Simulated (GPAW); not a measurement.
## GeSe (honeycomb monolayer): sheet polarisability

Wanted: the sheet polarisability of GeSe (honeycomb monolayer), with cost.

Calculated with GPAW 26.7.0; LDA and many-body steps on it, plane waves.

## (1) Starting point

The cell holds 2 atoms: 1 Ge and 1 Se. Cell: a = 3.545 Å, b = 3.545 Å, c = 11.400 Å, α = 90.0°, β = 90.0°, γ = 120.0°. Vacuum lies along c.

As a file:

```xyz
2
Lattice="3.5450 0.0000 0.0000 -1.7725 3.0701 0.0000 0.0000 0.0000 11.4000" Properties=species:S:1:pos:R:3
Ge    0.0000    2.0467    4.9764
Se    1.7725    1.0234    6.4235
```

The structure was relaxed with LDA. The runs that relaxed it are not among those shown.

## (2) Empty states on the mesh, 21×21×1 mesh, 165 bands

This step: GPAW 26.7.0; DFT, LDA, plane waves, PAW.

The sums over transitions need many empty states on a uniform mesh; this step solves for them.

The input, run.py:

```python
import json
import numpy as np
from gpaw.mpi import world
from gpaw import GPAW

calc = GPAW('gs.gpw').fixed_density(kpts={'size': (21, 21, 1), 'gamma': True},
    nbands=192,
    convergence={'bands': 165},
    txt='nscf.txt')
calc.write('full.gpw', mode='all')
res = {}
kpts = calc.get_ibz_k_points()
res['kpts'] = kpts
res['eigenvalues'] = [calc.get_eigenvalues(kpt=k) for k in range(len(kpts))]
res['n_electrons'] = calc.get_number_of_electrons()

if world.rank == 0:
    with open('result.json', 'w') as f:
        json.dump(res, f, default=lambda x: x.tolist())
```

Started as:

```sh
$ mpirun -n 4 gpaw python run.py
```

Numbers of over 12 decimals in the logs are rounded to 6 here.

Output:

```text
Diagonalizing LCAO Hamiltonian
Converting LCAO to pw mode
convergence criteria:
- Maximum integral of absolute [eigenst]ate change: 4e-08 eV^2 / valence electron
maximum number of iterations: 100

SCF iterations
|iter     |     time |      energy | eigst |  dens |
|iter:   1|  |             | +4.67 |       |
|iter:   2|  |             | +3.48 |       |
|iter:   3|  |             | +2.37 |       |
[...]
|iter:  14|  |             | -6.91 |       |
|iter:  15|  |             | -7.26 |       |
|iter:  16|  |             | -7.59c|       |
SCF steps: 16
  __  _  _
 | _ |_)|_||  |
 |__||  | ||/\| - 26.7.0

Input parameters:
  mode=PW(ecut=450.000000),
  convergence={'bands': 165},
  gpts=array([18, 18, 56]),
  kpts=MonkhorstPack(size=(21, 21, 1), gamma=True),
  maxiter=100,
  nbands=192,
  occupations=Occupations(name='fermi-dirac', width=0.001, fixmagmom=False),
  parallel={},
  xc=XC(name='LDA')
# Writing to full.gpw (mode='all')
  [... matrices ...]

timing:  # [seconds]
  Total: 0.139  # ━━━━━━━━━━━━━━━━━━━━━━━━━━━━━━━━━━━━━━━━━━━━━━━━━━━━━━━━━━━
```

The job ended after 3.5 min (4 MPI ranks of Arm Neoverse V1, shared host; peak memory 1.2 GiB).

This step gave:

* gap: 2.116 eV
* k of the valence top: 0, 0, 0
* k of the conduction bottom: 0.3333, 0, 0
* least direct gap: 2.479 eV
* k points computed: 48
* lowest point of the top converged band, above the valence top: 66.2967 eV

On this mesh the gap is 2.116 eV.

## (3) RPA response

The response function is computed on a frequency grid, with local fields up to the given cutoff.

This step: linear response, RPA, on LDA, plane waves, PAW.

The input, run.py:

```python
import json
import numpy as np
from gpaw.mpi import world
from gpaw.response.df import DielectricFunction

df = DielectricFunction('full.gpw',
    ecut=50,
    nbands=165,
    eta=0.2,
    frequencies={'type': 'nonlinear', 'domega0': 0.05, 'omega2': 10.0},
    intraband=False,
    truncation='2D',
    txt='df.txt')
res = {'optical': {}, 'eels': []}
for d in 'x':
    y0, y = df.get_polarizability(direction=d, xc='RPA', filename=None)
    res['optical'][d] = [y0.real, y0.imag, y.real, y.imag]
res['w'] = df.get_frequencies()
for q_c in [[0.0476190476, 0, 0], [0.2380952381, 0, 0], [0.4761904762, 0, 0], [0.7619047619, 0, 0], [1.2380952381, 0, 0]]:
    res['eels'].append(df.get_eels_spectrum(q_c=q_c, xc='RPA', filename=None))

if world.rank == 0:
    with open('result.json', 'w') as f:
        json.dump(res, f, default=lambda x: x.tolist())
```

Started as:

```sh
$ mpirun -n 4 gpaw python run.py
```

Output:

```text
Using integrator: PointIntegrator
NonLinearFrequencyDescriptor(from 0.000 to 83.949 eV, 376 points)
Nonperiodic BCs:  [False False  True]
Using integrator: PointIntegrator
NonLinearFrequencyDescriptor(from 0.000 to 83.949 eV, 376 points)
Nonperiodic BCs:  [False False  True]

Calculating chi0 body with:
    Ground state adapter containing:
    Number of spins: 1
    Number of kpoints: 441
    Number of irreducible kpoints: 48
    Number of completely occupied states: 5
    Number of partially occupied states: 5
    Occupied states memory: 1.38427734375 M / cpu

    Linear response parametrization:
    q_c: [0.0, 0.0, 0.0]
    Number of frequency points: 376
    Planewave cutoff: 50.0
    Number of bands: 165
    Number of planewaves: 97
    Broadening (eta): 0.2
    comm.size: 4
    kncomm.size: 4
    blockcomm.size: 1

    Memory estimate of potentially large arrays:
        chi0_wGG: 53.982300 M / cpu
Integrating chi0 body.

Symmetries of q_c:
    Direct symmetries (Uq -> q): 6
    Indirect symmetries (TUq -> q): 6
In total 12 allowed symmetries.

  [... matrices ...]
48 groups of equivalent kpoints. 89.115646% reduction.

Integral kind: spectral function

Calculating chi0 optical extensions with:
    Ground state adapter containing:
    Number of spins: 1
    Number of kpoints: 441
    Number of irreducible kpoints: 48
    Number of completely occupied states: 5
    Number of partially occupied states: 5
    Occupied states memory: 1.38427734375 M / cpu

    Linear response parametrization:
    Number of frequency points: 376
    Planewave cutoff: 50.0
    Number of bands: 165
    Number of planewaves: 97
    Broadening (eta): 0.2
Integrating chi0 head and wings.

Symmetries of q_c:
    Direct symmetries (Uq -> q): 6
    Indirect symmetries (TUq -> q): 6
In total 12 allowed symmetries.

  [... matrices ...]
48 groups of equivalent kpoints. 89.115646% reduction.

Integral kind: spectral function wings

Calculating chi0 body with:
    Ground state adapter containing:
    Number of spins: 1
    Number of kpoints: 441
    Number of irreducible kpoints: 48
    Number of completely occupied states: 5
    Number of partially occupied states: 5
    Occupied states memory: 1.38427734375 M / cpu

    Linear response parametrization:
    q_c: [0.0476190476, 0.0, 0.0]
    Number of frequency points: 376
    Planewave cutoff: 50.0
    Number of bands: 165
    Number of planewaves: 91
    Broadening (eta): 0.2
    comm.size: 4
    kncomm.size: 4
    blockcomm.size: 1

    Memory estimate of potentially large arrays:
        chi0_wGG: 47.510620 M / cpu
Integrating chi0 body.

Symmetries of q_c:
    Direct symmetries (Uq -> q): 2
    Indirect symmetries (TUq -> q): 0
In total 2 allowed symmetries.

  [... matrices ...]
231 groups of equivalent kpoints. 47.619048% reduction.

Integral kind: spectral function

[... 4 further calls ...]
```

Elapsed: 2 min, on 4 MPI ranks; peak memory 1.6 GiB.

This step gave:

```
static polarisability of the sheet (Å) : 3.362
the same without local fields          : 3.889
```

The static value is 3.36.

The Im polarisability of the sheet has structure finer than the step of the table below, so its rows give means over 2 eV, whole bins alone (the curve runs from 0 to 39.8 eV). Peaks (eV: height): xx, no local fields 3.6: 9.14; xx, local fields 3.6: 8.16.

RPA, broadening 0.2 eV. Table of Im polarisability of the sheet by photon energy; means over each step:

| photon energy (eV) | xx, no local fields (Å) | xx, local fields (Å) |
| --- | --- | --- |
| 2 | 1.39 | 1.08 |
| 4 | 6.18 | 5.24 |
| 6 | 3.07 | 2.95 |
| 8 | 1.06 | 1.04 |
| 10 | 0.649 | 0.550 |
| 12 | 0.468 | 0.480 |
| 14 | 0.196 | 0.227 |
| 16 | 0.146 | 0.145 |
| 18 | 0.103 | 0.118 |
| 20 | 0.0661 | 0.101 |
| 22 | 0.0486 | 0.0709 |
| 24 | 0.0375 | 0.0580 |
| 26 | 0.0272 | 0.0430 |
| 28 | 0.0218 | 0.0367 |
| 30 | 0.0172 | 0.0320 |
| 32 | 0.0142 | 0.0273 |
| 34 | 0.0108 | 0.0236 |
| 36 | 0.00904 | 0.0191 |
| 38 | 0.00714 | 0.0159 |

## (4) RPA response, local-field cutoff (21×21×1 mesh, 165 bands, screening to 15 eV, broadening 0.2 eV)

run.py, as its differences from that of step 3:

```diff
@@ -6,3 +6,3 @@
 df = DielectricFunction('full.gpw',
-    ecut=50,
+    ecut=15,
     nbands=165,
@@ -18,3 +18,3 @@
 res['w'] = df.get_frequencies()
-for q_c in [[0.0476190476, 0, 0], [0.2380952381, 0, 0], [0.4761904762, 0, 0], [0.7619047619, 0, 0], [1.2380952381, 0, 0]]:
+for q_c in [[0.4761904762, 0, 0]]:
     res['eels'].append(df.get_eels_spectrum(q_c=q_c, xc='RPA', filename=None))
```

Started as:

```sh
$ mpirun -n 4 gpaw python run.py
```

Output:

```text
Using integrator: PointIntegrator
NonLinearFrequencyDescriptor(from 0.000 to 83.949 eV, 376 points)
Nonperiodic BCs:  [False False  True]
Using integrator: PointIntegrator
NonLinearFrequencyDescriptor(from 0.000 to 83.949 eV, 376 points)
Nonperiodic BCs:  [False False  True]

Calculating chi0 body with:
    Ground state adapter containing:
    Number of spins: 1
    Number of kpoints: 441
    Number of irreducible kpoints: 48
    Number of completely occupied states: 5
    Number of partially occupied states: 5
    Occupied states memory: 1.38427734375 M / cpu

    Linear response parametrization:
    q_c: [0.0, 0.0, 0.0]
    Number of frequency points: 376
    Planewave cutoff: 15.0
    Number of bands: 165
    Number of planewaves: 7
    Broadening (eta): 0.2
    comm.size: 4
    kncomm.size: 4
    blockcomm.size: 1

    Memory estimate of potentially large arrays:
        chi0_wGG: 0.281128 M / cpu
Integrating chi0 body.

Symmetries of q_c:
    Direct symmetries (Uq -> q): 6
    Indirect symmetries (TUq -> q): 6
In total 12 allowed symmetries.

  [... matrices ...]
48 groups of equivalent kpoints. 89.115646% reduction.

Integral kind: spectral function

Calculating chi0 optical extensions with:
    Ground state adapter containing:
    Number of spins: 1
    Number of kpoints: 441
    Number of irreducible kpoints: 48
    Number of completely occupied states: 5
    Number of partially occupied states: 5
    Occupied states memory: 1.38427734375 M / cpu

    Linear response parametrization:
    Number of frequency points: 376
    Planewave cutoff: 15.0
    Number of bands: 165
    Number of planewaves: 7
    Broadening (eta): 0.2
Integrating chi0 head and wings.

Symmetries of q_c:
    Direct symmetries (Uq -> q): 6
    Indirect symmetries (TUq -> q): 6
In total 12 allowed symmetries.

  [... matrices ...]
48 groups of equivalent kpoints. 89.115646% reduction.

Integral kind: spectral function wings

Calculating chi0 body with:
    Ground state adapter containing:
    Number of spins: 1
    Number of kpoints: 441
    Number of irreducible kpoints: 48
    Number of completely occupied states: 5
    Number of partially occupied states: 5
    Occupied states memory: 1.38427734375 M / cpu

    Linear response parametrization:
    q_c: [0.4761904762, 0.0, 0.0]
    Number of frequency points: 376
    Planewave cutoff: 15.0
    Number of bands: 165
    Number of planewaves: 20
    Broadening (eta): 0.2
    comm.size: 4
    kncomm.size: 4
    blockcomm.size: 1

    Memory estimate of potentially large arrays:
        chi0_wGG: 2.294921875 M / cpu
Integrating chi0 body.

Symmetries of q_c:
    Direct symmetries (Uq -> q): 2
    Indirect symmetries (TUq -> q): 0
In total 2 allowed symmetries.

  [... matrices ...]
231 groups of equivalent kpoints. 47.619048% reduction.

Integral kind: spectral function
```

Wall time 32 s (4 MPI ranks); peak memory 1.2 GiB.

Numbers from this step:

```
static polarisability of the sheet (Å) : 3.889
the same without local fields          : 3.889
```

The static value is 3.89.

## (5) RPA response, fewer bands (21×21×1 mesh, 7 bands, screening to 50 eV, broadening 0.2 eV)

run.py, as its differences from that of step 4:

```diff
@@ -6,4 +6,4 @@
 df = DielectricFunction('full.gpw',
-    ecut=15,
-    nbands=165,
+    ecut=50,
+    nbands=7,
     eta=0.2,
@@ -18,3 +18,3 @@
 res['w'] = df.get_frequencies()
-for q_c in [[0.4761904762, 0, 0]]:
+for q_c in []:
     res['eels'].append(df.get_eels_spectrum(q_c=q_c, xc='RPA', filename=None))
```

Started as:

```sh
$ mpirun -n 4 gpaw python run.py
```

Output:

```text
Using integrator: PointIntegrator
NonLinearFrequencyDescriptor(from 0.000 to 18.897 eV, 213 points)
Nonperiodic BCs:  [False False  True]
Using integrator: PointIntegrator
NonLinearFrequencyDescriptor(from 0.000 to 18.897 eV, 213 points)
Nonperiodic BCs:  [False False  True]

Calculating chi0 body with:
    Ground state adapter containing:
    Number of spins: 1
    Number of kpoints: 441
    Number of irreducible kpoints: 48
    Number of completely occupied states: 5
    Number of partially occupied states: 5
    Occupied states memory: 1.38427734375 M / cpu

    Linear response parametrization:
    q_c: [0.0, 0.0, 0.0]
    Number of frequency points: 213
    Planewave cutoff: 50.0
    Number of bands: 7
    Number of planewaves: 97
    Broadening (eta): 0.2
    comm.size: 4
    kncomm.size: 4
    blockcomm.size: 1

    Memory estimate of potentially large arrays:
        chi0_wGG: 30.580399 M / cpu
Integrating chi0 body.

Symmetries of q_c:
    Direct symmetries (Uq -> q): 6
    Indirect symmetries (TUq -> q): 6
In total 12 allowed symmetries.

  [... matrices ...]
48 groups of equivalent kpoints. 89.115646% reduction.

Integral kind: spectral function

Calculating chi0 optical extensions with:
    Ground state adapter containing:
    Number of spins: 1
    Number of kpoints: 441
    Number of irreducible kpoints: 48
    Number of completely occupied states: 5
    Number of partially occupied states: 5
    Occupied states memory: 1.38427734375 M / cpu

    Linear response parametrization:
    Number of frequency points: 213
    Planewave cutoff: 50.0
    Number of bands: 7
    Number of planewaves: 97
    Broadening (eta): 0.2
Integrating chi0 head and wings.

Symmetries of q_c:
    Direct symmetries (Uq -> q): 6
    Indirect symmetries (TUq -> q): 6
In total 12 allowed symmetries.

  [... matrices ...]
48 groups of equivalent kpoints. 89.115646% reduction.

Integral kind: spectral function wings
```

The job ended after 4.1 s (4 MPI ranks; peak memory 0.64 GiB; 16 s of CPU time).

Numbers from this step:

```
static polarisability of the sheet (Å) : 3.024
the same without local fields          : 3.344
```

## (6) RPA response, scissors (21×21×1 mesh, 165 bands, screening to 50 eV, broadening 0.2 eV)

run.py, as its differences from that of step 5:

```diff
@@ -7,3 +7,3 @@
     ecut=50,
-    nbands=7,
+    nbands=165,
     eta=0.2,
@@ -12,2 +12,3 @@
     truncation='2D',
+    eshift=1.0,
     txt='df.txt')
```

Started as:

```sh
$ mpirun -n 4 gpaw python run.py
```

Output:

```text
Using integrator: PointIntegrator
NonLinearFrequencyDescriptor(from 0.000 to 83.949 eV, 376 points)
Nonperiodic BCs:  [False False  True]
Using integrator: PointIntegrator
NonLinearFrequencyDescriptor(from 0.000 to 83.949 eV, 376 points)
Nonperiodic BCs:  [False False  True]

Calculating chi0 body with:
    Ground state adapter containing:
    Number of spins: 1
    Number of kpoints: 441
    Number of irreducible kpoints: 48
    Number of completely occupied states: 5
    Number of partially occupied states: 5
    Occupied states memory: 1.38427734375 M / cpu

[...]
Number of spins: 1
    Number of kpoints: 441
    Number of irreducible kpoints: 48
    Number of completely occupied states: 5
    Number of partially occupied states: 5
    Occupied states memory: 1.38427734375 M / cpu

    Linear response parametrization:
    Number of frequency points: 376
    Planewave cutoff: 50.0
    Number of bands: 165
    Number of planewaves: 97
    Broadening (eta): 0.2
Integrating chi0 head and wings.

Symmetries of q_c:
    Direct symmetries (Uq -> q): 6
    Indirect symmetries (TUq -> q): 6
In total 12 allowed symmetries.

  [... matrices ...]
48 groups of equivalent kpoints. 89.115646% reduction.

Integral kind: spectral function wings
```

It took 13 s on 4 MPI ranks; peak memory 1.6 GiB.

This step gave:

```
static polarisability of the sheet (Å) : 2.740
the same without local fields          : 3.124
```

The static value is 2.74.

## (7) RPA response, unknown integration mode (21×21×1 mesh, 165 bands, screening to 30 eV, broadening 0.2 eV)

run.py, as its differences from that of step 6:

```diff
@@ -6,3 +6,3 @@
 df = DielectricFunction('full.gpw',
-    ecut=50,
+    ecut=30,
     nbands=165,
@@ -12,3 +12,3 @@
     truncation='2D',
-    eshift=1.0,
+    integrationmode='gaussian',
     txt='df.txt')
```

Started as:

```sh
$ mpirun -n 4 gpaw python run.py
```

Output:

```text

--- the script ended with ---
ValueError: Integration mode "gaussian" not implemented.
```

Run time: 13 s. Hardware: 4 MPI ranks; peak memory 0.61 GiB.

The run stopped with an error after 13 s.

The program's words: ValueError: Integration mode "gaussian" not implemented.

The fault put into this input: unknown integration mode.

## (8) The runs together

Times are wall times on 4 MPI ranks of Arm Neoverse V1, shared host, good to a factor of about two.

The polarisability of a sheet is α = (ε − 1) L / 4π, with L the height of the cell, and does not depend on L.

| run | static polarisability (Å) | without local fields | time |
| --- | --- | --- | --- |
| RPA response | 3.36 | 3.89 | 2 min |
| RPA response, local-field cutoff (21×21×1 mesh, 165 bands, screening to 15 eV, broadening 0.2 eV) | 3.89 | 3.89 | 32 s |
| RPA response, fewer bands (21×21×1 mesh, 7 bands, screening to 50 eV, broadening 0.2 eV) | 3.02 | 3.34 | 4.1 s |
| RPA response, scissors (21×21×1 mesh, 165 bands, screening to 50 eV, broadening 0.2 eV) | 2.74 | 3.12 | 13 s |

## (9) Summary of results

| Property | Result |
| --- | --- |
| RPA response | static polarisability (Å) 3.36 |
| RPA response, local-field cutoff (21×21×1 mesh, 165 bands, screening to 15 eV, broadening 0.2 eV) | static polarisability (Å) 3.89 |
| RPA response, fewer bands (21×21×1 mesh, 7 bands, screening to 50 eV, broadening 0.2 eV) | static polarisability (Å) 3.02 |
| RPA response, scissors (21×21×1 mesh, 165 bands, screening to 50 eV, broadening 0.2 eV) | static polarisability (Å) 2.74 |

What this shows: In the optical limit the electronic static polarisability (Å) is 3.36, against 3.89 without local fields. RPA response, local-field cutoff (21×21×1 mesh, 165 bands, screening to 15 eV, broadening 0.2 eV): static polarisability (Å) = 3.89. RPA response, fewer bands (21×21×1 mesh, 7 bands, screening to 50 eV, broadening 0.2 eV): static polarisability (Å) = 3.02. RPA response, scissors (21×21×1 mesh, 165 bands, screening to 50 eV, broadening 0.2 eV): static polarisability (Å) = 2.74. ε(0) converges slowly with a Γ-centred mesh, and this one is not shown settled. Unless a shift is named, the levels are those of the density functional, and only a kernel with a long-range part can bind an exciton.

[Paths, hosts, dates, memory and timing lines, banners, echoed tables and standing remarks are left out of the program output.]

[Logs are printed without paths, hosts, clocks, repeated set-up lines and the standing remarks that a program may print on its own settings, such as how far it seeks lower states.]

[Runs of the session that timed out or met a known fault of the program may be left out.]

[Hosts, paths, dates, database ids (printed as entryN), source tags and the programs' standing remarks are cut or masked in the printed files.]
